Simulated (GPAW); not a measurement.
# A GW chain in GPAW: CaSe (honeycomb monolayer)

How does a plane-wave GW calculation on CaSe (honeycomb monolayer) run from the first input to the gap?

Calculated with GPAW 26.7.0; LDA and many-body steps on it, plane waves.

This is a report of a sequence of runs, with most program output left out.

## Step 1: The structure

The cell holds 2 atoms: 1 Ca and 1 Se. Cell: a = 4.597 Å, b = 4.597 Å, c = 11.400 Å, α = 90.0°, β = 90.0°, γ = 120.0°. Vacuum lies along c.

Coordinates:

```cif
data_structure
_symmetry_space_group_name_H-M 'P 1'
_symmetry_Int_Tables_number 1
_cell_length_a 4.5965
_cell_length_b 4.5965
_cell_length_c 11.4000
_cell_angle_alpha 90.000
_cell_angle_beta 90.000
_cell_angle_gamma 120.000
_cell_volume 208.59
loop_
_atom_site_label
_atom_site_type_symbol
_atom_site_fract_x
_atom_site_fract_y
_atom_site_fract_z
_atom_site_occupancy
Ca1 Ca 0.33333 0.66667 0.48246 1
Se2 Se 0.66667 0.33333 0.51754 1
```

The start is a generated structure, not a measured one.

## Step 2: Relaxation

This step: GPAW 26.7.0; DFT, LDA, plane waves, PAW.

A relaxation at this level of theory: leftover forces would pass straight into the levels.

Input file run.py:

```python
import json
import numpy as np
from gpaw.mpi import world
from ase import Atoms
from ase.constraints import FixSymmetry
from ase.filters import FrechetCellFilter
from ase.optimize import BFGS
from gpaw import GPAW, PW, FermiDirac

atoms = Atoms(['Ca', 'Se'],
    cell=[[4.5965310690, 0.0000000000, 0.0000000000],
      [-2.2982655345, 3.9807126750, 0.0000000000],
      [0.0000000000, 0.0000000000, 11.4000000000]],
    scaled_positions=[[0.3333333333, 0.6666666667, 0.4824561404],
      [0.6666666667, 0.3333333333, 0.5175438596]],
    pbc=(True, True, False))
atoms.set_constraint(FixSymmetry(atoms))
atoms.calc = GPAW(mode=PW(550),
    xc='LDA',
    kpts={'size': (6, 6, 1), 'gamma': True},
    occupations=FermiDirac(0.02),
    convergence={'density': 1e-5},
    txt='relax.txt')
steps = []
opt = BFGS(FrechetCellFilter(atoms, mask=[1, 1, 0, 0, 0, 1]), logfile='bfgs.log')
opt.attach(lambda: steps.append([atoms.get_potential_energy(), atoms.cell[:], atoms.positions.copy(), atoms.get_forces()]))
converged = opt.run(fmax=0.03, steps=50)
res = {'converged': bool(converged), 'steps': steps, 'cell': atoms.cell[:], 'frac': atoms.get_scaled_positions()}

if world.rank == 0:
    with open('result.json', 'w') as f:
        json.dump(res, f, default=lambda x: x.tolist())
```

Launch:

```
mpirun -n 8 gpaw python run.py
```

Wall time 29 s (8 MPI ranks of Arm Neoverse V1, shared host); peak memory 1.7 GiB.

Step by step:

```
step  energy less that of the first step (eV)  largest force (eV/Å)
   1                                   0.0000                0.1808
   2                                  -0.0029                0.1884
   3                                  -0.0149                0.2237
   4                                  -0.0173                0.2174
   5                                  -0.0345                0.1236
   6                                  -0.0433                0.0653
   7                                  -0.0498                0.0145
```

The atoms that moved most (Å):

```csv
atom,dx,dy,dz,length
Ca1,0.000,0.000,0.187,0.187
Se2,0.000,0.000,-0.187,0.187
```

The relaxed structure:

```
Ca Se
1.0
     4.68315    0.00000    0.00000
    -2.34157    4.05572    0.00000
     0.00000    0.00000   11.40000
Ca Se
1 1
Direct
  0.33333 0.66667 0.49884
  0.66667 0.33333 0.50118
```

## Step 3: Ground state

The ground-state density comes first.

Input file run.py:

```python
import json
import numpy as np
from gpaw.mpi import world
from ase import Atoms
from gpaw import GPAW, PW, FermiDirac

atoms = Atoms(['Ca', 'Se'],
    cell=[[4.6831452536, 0.0000000000, 0.0000000000],
      [-2.3415726268, 4.0557227592, 0.0000000000],
      [0.0000000000, 0.0000000000, 11.4000000000]],
    scaled_positions=[[0.3333333333, 0.6666666667, 0.4988429429],
      [0.6666666667, 0.3333333333, 0.5011809770]],
    pbc=(True, True, False))
calc = GPAW(mode=PW(450),
    xc='LDA',
    kpts={'size': (9, 9, 1), 'gamma': True},
    occupations=FermiDirac(0.001),
    nbands=-7,
    convergence={'density': 1e-6, 'bands': -3},
    maxiter=100,
    txt='gs.txt')
atoms.calc = calc
res = {'energy': atoms.get_potential_energy()}
kpts = calc.get_ibz_k_points()
res['kpts'] = kpts
res['eigenvalues'] = [calc.get_eigenvalues(kpt=k) for k in range(len(kpts))]
res['n_electrons'] = calc.get_number_of_electrons()
calc.write('gs.gpw')

if world.rank == 0:
    with open('result.json', 'w') as f:
        json.dump(res, f, default=lambda x: x.tolist())
```

Launch:

```
mpirun -n 8 gpaw python run.py
```

It took 16 s on 8 MPI ranks; peak memory 1.3 GiB; 1.7 min of CPU time.

Numbers from this step:

* total energy: -9.048 eV
* gap: 2.992 eV
* k of the valence top: 0.3333, 0.3333, 0
* k of the conduction bottom: 0, 0, 0
* least direct gap: 3.152 eV

The gap is indirect, with the least direct gap 0.16 eV higher.

## Step 4: Empty states on the mesh, 6×6×1 mesh, 361 bands

The sums over transitions need many empty states on a uniform mesh; this step solves for them.

Input file run.py:

```python
import json
import numpy as np
from gpaw.mpi import world
from gpaw import GPAW

calc = GPAW('gs.gpw').fixed_density(kpts={'size': (6, 6, 1), 'gamma': True},
    parallel={'domain': 1, 'band': 1},
    txt='nscf.txt')
calc.diagonalize_full_hamiltonian(nbands=361)
calc.write('full.gpw', mode='all')
res = {}
kpts = calc.get_ibz_k_points()
res['kpts'] = kpts
res['eigenvalues'] = [calc.get_eigenvalues(kpt=k) for k in range(len(kpts))]
res['n_electrons'] = calc.get_number_of_electrons()

if world.rank == 0:
    with open('result.json', 'w') as f:
        json.dump(res, f, default=lambda x: x.tolist())
```

Launch:

```
mpirun -n 7 gpaw python run.py
```

Elapsed: 2.2 min, on 7 MPI ranks; peak memory 11 GiB; 15 min of CPU time.

Numbers from this step:

```
gap                                                           : 2.992 eV
k of the valence top                                          : 0.3333, 0.3333, 0
k of the conduction bottom                                    : 0, 0, 0
least direct gap                                              : 3.152 eV
k points computed                                             : 7
lowest point of the top converged band, above the valence top : 80.5112 eV
```

On this mesh the gap is 2.992 eV.

## Step 5: Screening and self-energy, 6×6×1 mesh, 163 bands, screening to 48 eV

G0W0 replaces the xc potential by the self-energy, built once from these orbitals. Only a window of levels is corrected, while the sums run over the empty bands that the input names.

This step: G0W0 on LDA, plane waves, PAW.

Input file run.py:

```python
import json
import numpy as np
from gpaw.mpi import world
from gpaw.response.g0w0 import G0W0

gw = G0W0('full.gpw',
    filename='gw',
    kpts=[0, 4],
    bands=(6, 10),
    ecut=48,
    nbands=163,
    truncation='2D',
    integrate_gamma='sphere',
    q0_correction=True,
    frequencies={'type': 'nonlinear', 'domega0': 0.15, 'omega2': 15.0},
    eta=0.1,
    nblocksmax=True)
gw.calculate()
res = {mode: {k: v for k, v in r.items() if k != 'sigma_eskwn'}
       for mode, r in gw.all_results.items()}

if world.rank == 0:
    with open('result.json', 'w') as f:
        json.dump(res, f, default=lambda x: x.tolist())
```

Launch:

```
mpirun -n 8 gpaw python run.py
```

It took 43 s on 8 MPI ranks; peak memory 2.9 GiB.

This step gave:

```
G0W0 gap on the points computed              : 5.389 eV
least direct G0W0 gap on the computed points : 5.669 eV
Z at the valence top                         : 0.7834
Z at the conduction bottom                   : 0.8420
starting gap on the mesh                     : 2.992 eV
k of the valence top                         : 0.3333, 0.3333, 0
k of the conduction bottom                   : 0, 0, 0
```

The gap on the mesh goes from 2.99 eV to 5.39 eV, a correction of +2.40 eV.

Limits: finite bands, cutoff and mesh; no spin-orbit coupling. v1 is the top filled band, c1 the lowest empty one. The levels before and after the correction (eV, zero at the valence-band top of each column):

```csv
,conduction bottom,valence top
Kohn-Sham,2.99,0.00
G0W0,5.39,0.00
```

```
                        level  energy (eV)
Kohn-Sham                Γ v2       -0.525
Kohn-Sham                Γ v1       -0.161
Kohn-Sham                Γ c1        2.992
Kohn-Sham                Γ c2        5.008
Kohn-Sham  (0.333 0.333 0) v2       -0.533
Kohn-Sham  (0.333 0.333 0) v1        0.000
Kohn-Sham  (0.333 0.333 0) c1        3.836
Kohn-Sham  (0.333 0.333 0) c2        4.095
     G0W0                Γ v2       -0.284
     G0W0                Γ v1       -0.279
     G0W0                Γ c1        5.389
     G0W0                Γ c2        8.282
     G0W0  (0.333 0.333 0) v2       -0.572
     G0W0  (0.333 0.333 0) v1        0.000
     G0W0  (0.333 0.333 0) c1        7.417
     G0W0  (0.333 0.333 0) c2        7.569
```

## Step 6: Where the time went

Times are wall times on the hardware named with each run. The host was busy with other work, so they are no guide to cost.

```csv
step,time,share,memory (GiB)
relaxation,29 s,13 %,1.7
ground state,16 s,7 %,1.3
empty states on the mesh,2.2 min,61 %,11
screening and self-energy,43 s,19 %,2.9
```

## Step 7: Results

```yaml
lda_gap: 2.99 eV, indirect
g0w0_gap_on_the_mesh: 5.39 eV
gw_settings: 6×6×1 mesh, 163 bands, screening to 48 eV, full frequency, Hilbert transform
known_limits: not at the basis limit; no spin-orbit coupling
```

In words: G0W0 moves the gap on the mesh from 2.99 eV to 5.39 eV (+2.40 eV), with Z of 0.78 and 0.84 at the edges. Only 2 of the mesh's irreducible points were corrected, so a valley elsewhere could overtake. The dearest step here is «empty states on the mesh». Bands and cutoff are finite, so the gap is not at the basis limit. The miss can reach some tenths of an eV and take either sign; the mesh is an error of its own. These stock PAW sets were not made for GW; the filled d or f shell of Se lies in the frozen core, which bears on start and correction. In the G0W0 run levels were corrected at 2 k points alone, so a gap called «on the mesh» is the least over those, and an edge elsewhere would be missed. The many-body steps are scalar-relativistic: spin-orbit coupling is not in them.

[Paths, hosts, dates, memory and timing lines, banners, echoed tables and standing remarks are left out of the program output.]

[Logs are printed without paths, hosts, clocks, repeated set-up lines and the standing remarks that a program may print on its own settings, such as how far it seeks lower states.]

[Runs of the session that timed out or met a known fault of the program may be left out.]

[Hosts, paths, dates, database ids (printed as entryN), source tags and the programs' standing remarks are cut or masked in the printed files.]
